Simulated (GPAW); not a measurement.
Records of electronic-structure calculations.

```json
{"subject": "Work function of Sc2CS2 MXene monolayer at several levels", "lattice_ang": [[3.5208, 0.0, 0.0], [-1.7604, 3.0491, 0.0], [0.0, 0.0, 19.5552]], "atoms": [["S", 0.3333, 0.6667, 0.358], ["Sc", 0.6667, 0.3333, 0.4314], ["C", 0.0, 0.0, 0.5], ["Sc", 0.3333, 0.6667, 0.5686], ["S", 0.6667, 0.3333, 0.642]], "method": "GPAW, PAW setups; slab in vacuum (and 2 further levels or steps)", "program": "GPAW 26.7.0", "settings_of_one_run": "mode pw, cutoff 500 eV, PBE, k mesh (12, 12), fermi-dirac smearing, smearing width 0.05 eV, nbands 160, dipole on, probe 4.8 Å, vac 7 Å", "cost": "9 runs, 32 min in all on 1 thread of Arm Neoverse V1, shared host (the runs of this entry)", "notes": "The layer’s cell and atoms come from the relaxation; spin-orbit coupling and temperature are left out.", "results": {"work_function_upper_and_lower_face": "6.843 and 6.835 eV", "dipole_along_the_normal": "-4.3e-4 e Å"}}
```

[Logs are printed without paths, hosts, clocks, repeated set-up lines and the standing remarks that a program may print on its own settings, such as how far it seeks lower states.]

[Hosts, paths, dates, database ids (printed as entryN), source tags and the programs' standing remarks are cut or masked in the printed files.]
